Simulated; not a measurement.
Two G0W0 runs on SnS2/SnS2 (1T bilayer).

The cell holds 6 atoms: 2 Sn and 4 S. Cell: a = 3.627 Å, b = 3.627 Å, c = 40.500 Å, α = 90.0°, β = 90.0°, γ = 120.0°. Regions: layer 1 (SnS2), 3 atoms (1 Sn and 2 S); layer 2 (SnS2), 3 atoms (1 Sn and 2 S). Vacuum lies along c.

```xyz
6
Lattice="3.6265 0.0000 0.0000 -1.8133 3.1407 0.0000 0.0000 0.0000 40.5000" Properties=species:S:1:pos:R:3
Sn    0.0000    0.0000   17.3933
S     0.0000    2.0938   18.8620
S     1.8133    1.0469   15.9318
Sn    1.8133    1.0469   23.1046
S     0.0000    2.0938   24.5682
S     0.0000    0.0000   21.6369
```

The structure was relaxed with LDA. The runs that relaxed it are not among those shown.

The first (start LDA, 6×6×1 mesh, 680 empty bands, screening to 75 eV, PAW set soft_1 files; 4 threads of Arm Neoverse V1, shared host) gave, on its mesh: starting gap 1.31 eV, G0W0 gap 2.41 eV, mean of 1 + 4πα/V (set by the cell height) 2.64, 20 min.

The second gave: starting gap 1.31 eV, G0W0 gap 2.40 eV, mean of 1 + 4πα/V (set by the cell height) 2.66, 3 min.

What was changed in the input? Choose among start, files, mesh, bands and cutoff, frequency model or another key.

Changed: empty bands from 680 to 274 and screening cutoff (eV) from 75.0 to 41. The starting gap stayed, which rules out the functional and points to the GW step. Other changes could give like numbers; this is the one that was made.

Limits: not at the basis limit; coarse mesh for a sheet; no spin-orbit coupling.

[Paths, hosts, dates, memory and timing lines, banners, echoed tables and standing remarks are left out of the program output.]

[Logs are printed without paths, hosts, clocks, repeated set-up lines and the standing remarks that a program may print on its own settings, such as how far it seeks lower states.]

[Runs of the session that timed out or met a known fault of the program may be left out.]

[Cells called generated may have been cut or substituted from an entry of the Crystallography Open Database or the Materials Project.]

[Hosts, paths, dates, database ids (printed as entryN), source tags and the programs' standing remarks are cut or masked in the printed files.]
